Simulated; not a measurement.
Computed results, one entry a study.

### Nb-W-W-Nb stack of (111) layers: lattice stability ahead of a resistivity run

The cell holds 4 atoms: 2 Nb and 2 W. Cell: a = 2.756 Å, b = 2.756 Å, c = 38.705 Å, α = 90.0°, β = 90.0°, γ = 120.0°. Vacuum lies along c.

```xyz
4
Lattice="2.7563 0.0000 0.0000 -1.3782 2.3870 0.0000 0.0000 0.0000 38.7046" Properties=species:S:1:pos:R:3
Nb    0.0000    0.0000    5.2284
W     0.0000    1.5914    7.7298
W     1.3782    0.7957   10.1661
Nb    0.0000    0.0000   12.6675
```

| Quantity | Value |
| --- | --- |
| method | DFT PBEsol, scalar-relativistic, plane waves, PAW; PAW set soft_1 |
| program | unnamed code |
| settings of one run | cutoff 420 eV, 9×9×1 k-mesh, Methfessel-Paxton occupations, smearing width 0.2 eV, 3×3×1 q-mesh, PAW set soft 1 |
| cost | 7 runs, 13 min in all on 4 threads of Arm Neoverse V2, shared host (the runs of this entry) |
| notes | Values taken over the cell’s volume include its vacuum. The program’s warnings: eigensolver not converged, symmetry narrowed by fft grid and vibrations at or below zero. No spin–orbit coupling, which matters for W. The structure is a hand-built model. The structure was built by hand as an ordered model, and its stability against other phases was not tested. |
| phonon run of the rows without a label of their own | PBEsol, q 3×3×1, k 9×9×1 |
| softest mode on the q mesh | -59 cm⁻¹ at q = (-0.333, 0.333, 0) |
| highest frequency, solved or plainly interpolated | 228 cm⁻¹ |

The lattice is dynamically unstable at this level: a mode at q = (-0.333, 0.333, 0) is imaginary, 59i cm⁻¹, so no harmonic coupling constant or resistivity is defined for this structure. These meshes are coarse, and single modes of a metal can move by tens of cm⁻¹ with the k mesh. Spin–orbit coupling, left out here, matters for W.

[Logs are printed without paths, hosts, clocks, repeated set-up lines and the standing remarks that a program may print on its own settings, such as how far it seeks lower states.]

[Hosts, paths, dates, database ids (printed as entryN), source tags and the programs' standing remarks are cut or masked in the printed files.]
